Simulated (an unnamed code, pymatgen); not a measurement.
# Powder indexing, worked

A single-phase powder gives the lines below with neutrons of λ = 1 Å. It contains Bi, Co and C. Its calculated density is 10.76 g/cm³.

Simulated with pymatgen: kinematic powder neutron diffraction, constant wavelength, bound coherent scattering lengths of natural elements, Lorentz factor 1/(sin² θ cos θ), nuclear scattering alone; no thermal factor. Listed are lines of intensity 0.5 or more between 1° and 65°, the first 20.

```tsv
2θ (°)	I
20.320	12.8
22.726	56.0
24.232	5.1
26.301	9.9
30.669	100.0
33.462	4.5
39.908	19.5
40.834	3.8
41.316	14.0
45.183	49.5
46.414	34.3
47.667	28.6
49.642	6.2
51.155	14.0
53.035	2.5
54.132	2.7
58.420	1.7
58.791	20.3
62.837	18.4
63.509	1.9
```

Find the lattice, the cell and the symmetry.

The lines index on hexagonal axes, where 1/d² = 4(h² + hk + k²)/(3a²) + l²/c². Least squares over the listed lines gives 4/(3a²) = 0.051760 and 1/c² = 0.124460 Å⁻².

| 2θ (°) | 1/d² obs | hkl | 1/d² calc |
| --- | --- | --- | --- |
| 20.320 | 0.12446 | 001 | 0.12446 |
| 22.726 | 0.15527 | 110 | 0.15528 |
| 24.232 | 0.17622 | 101 | 0.17622 |
| 26.301 | 0.20704 | 200 | 0.20704 |
| 30.669 | 0.27974 | 111 | 0.27974 |
| 33.462 | 0.33150 | 201 | 0.33150 |
| 39.908 | 0.46585 | 300 | 0.46584 |
| 40.834 | 0.48679 | 211 | 0.48678 |
| 41.316 | 0.49784 | 002 | 0.49784 |
| 45.183 | 0.59031 | 301 | 0.59030 |
| 46.414 | 0.62111 | 220 | 0.62112 |
| 47.667 | 0.65312 | 112 | 0.65312 |
| 49.642 | 0.70488 | 202 | 0.70488 |
| 51.155 | 0.74557 | 221 | 0.74558 |
| 53.035 | 0.79735 | 311 | 0.79734 |
| 54.132 | 0.82816 | 400 | 0.82816 |
| 58.420 | 0.95262 | 401 | 0.95262 |
| 58.791 | 0.96368 | 302 | 0.96368 |
| 62.837 | 1.08695 | 410 | 1.08696 |
| 63.509 | 1.10789 | 321 | 1.10790 |

Cell: a = 5.0754 Å, c = 2.8346 Å; volume 63.2 Å³.

In the true structure no condition holds for general hkl: the lattice is primitive. The space group sets no further condition on zones or rows. Absences alone leave P3, P-3, P312, P321, P3m1, P31m, P-31m, P-3m1, P6, P-6, P6/m, P622, P6mm, P-6m2, P-62m and P6/mmm; intensities must choose among them.

The cell's mass is ρV/1.6605 = 410 u, which 1 × Co3BiC2 (409.80 u each) matches.

Structure used (Co₃BiC₂, P6/mmm (no. 191)):

```
site  atom    x    y    z
  1a    Bi    0    0    0
  3g    Co    0  1/2  1/2
  2c     C  2/3  1/3    0
```

A made-up structure: cell and coordinates come from a PBEsol relaxation of a made-up starting structure.

Run times and hardware (Co3BiC2), all on 4 threads of Arm Neoverse V2, shared host:

| program | run | level | atoms | k-mesh | cutoff | wall time |
| --- | --- | --- | --- | --- | --- | --- |
| pymatgen | neutron powder pattern | – | – | – | – | 1.1 s |
| unnamed code | cell relaxation | PBEsol, spin-polarised | 6 | 6×6×8 | 420 eV | 41 s |

[Logs are printed without paths, hosts, clocks, repeated set-up lines and the standing remarks that a program may print on its own settings, such as how far it seeks lower states.]

[A formula made up here can match a known compound.]
